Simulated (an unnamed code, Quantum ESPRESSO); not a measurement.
# Calculated records

## Evanescent states of AgCl, rock salt type, lattice constant set to 5.62 Å

It takes space group Fm-3m (No. 225, cubic). The conventional cell has a = 5.620 Å, b = 5.620 Å, c = 5.620 Å, α = 90.00°, β = 90.00°, γ = 90.00°. Nearest to Ag lie 6 Cl at 2.81 Å. Nearest to Cl lie 6 Ag at 2.81 Å. Farther neighbours and most contacts between anions are not listed.

```xyz
4
Lattice="3.9739 0.0000 0.0000 0.0000 3.9739 0.0000 0.0000 0.0000 5.6200" Properties=species:S:1:pos:R:3 pbc="T T T"
Ag    0.0000    0.0000    0.0000
Cl    1.9870    1.9870    0.0000
Ag    1.9870    1.9870    2.8100
Cl    0.0000    0.0000    2.8100
```

```yaml
method: plane-wave DFT, PBE, SG15 norm-conserving pseudopotentials (and 2 further levels or steps)
program: Quantum ESPRESSO 7.5 and the unnamed code
settings_of_one_run: cutoff 60 Ry, fixed occupations, nbnd 30, SCF threshold 1.00e-9 Ry, sg15-pbe-1.2 potentials, 6×6×6 k-mesh
notes: The gap holds only 4 points of the energy grid, so peaks are resolved roughly. A semilocal gap is too small, often by a third to a half and by more in narrow-gap crystals, so real barriers decay faster. Spin-orbit coupling is left out; depending on the atoms that carry the levels of interest, it can split and shift them by tens to hundreds of meV.
gap_on_the_scf_mesh: 0.98 eV
smallest_kappa_at_mid_gap_among_the_four_k_points_at_the_zone_centre: 0.182 Å⁻¹
peak_of_the_smallest_kappa_in_the_stop_band_at_the_zone_centre: 0.358 Å⁻¹
peak_of_the_smallest_kappa_in_the_stop_band_at_1_over_2_0: 0.362 Å⁻¹
peak_of_the_smallest_kappa_in_the_stop_band_at_1_over_2_1_over_2: 0.711 Å⁻¹
peak_of_the_smallest_kappa_in_the_stop_band_at_1_over_4_0: 0.559 Å⁻¹
energy_of_the_peak_at_the_zone_centre_over_the_highest_filled_level: -0.92 eV
peak_at_the_zone_centre_by_dft: 0.362 Å⁻¹
```

With a gap of 0.98 eV on the mesh, the smallest κ at mid-gap among the four k points, at the zone centre is 0.182 Å⁻¹ (PBE, SG15 norm-conserving). For a barrier with the Fermi level at mid-gap the slowest state found, at the zone centre, loses a factor of ten in probability every 6.3 Å or so.

Measured cost of this study's runs, whether or not they are used above (PBE, AgCl, 4 atoms), on shared hosts:

| program | run | k-mesh | cutoff | hardware | wall time |
| --- | --- | --- | --- | --- | --- |
| unnamed code | SCF and transmission | 6×6×6 | 420 eV | 2 threads of Arm Neoverse V2 | 22 s |

Each time is that of one step. Some steps read the files of earlier runs, which need not all be listed here.

[Logs are printed without paths, hosts, clocks, repeated set-up lines and the standing remarks that a program may print on its own settings, such as how far it seeks lower states.]

[Hosts, paths, dates, database ids (printed as entryN), source tags and the programs' standing remarks are cut or masked in the printed files.]

[Maps of the electrostatic potential energy from the unnamed code leave out the sawtooth potential of an applied field or a dipole correction, so their vacuum need not be flat; planar profiles and work functions include it.]
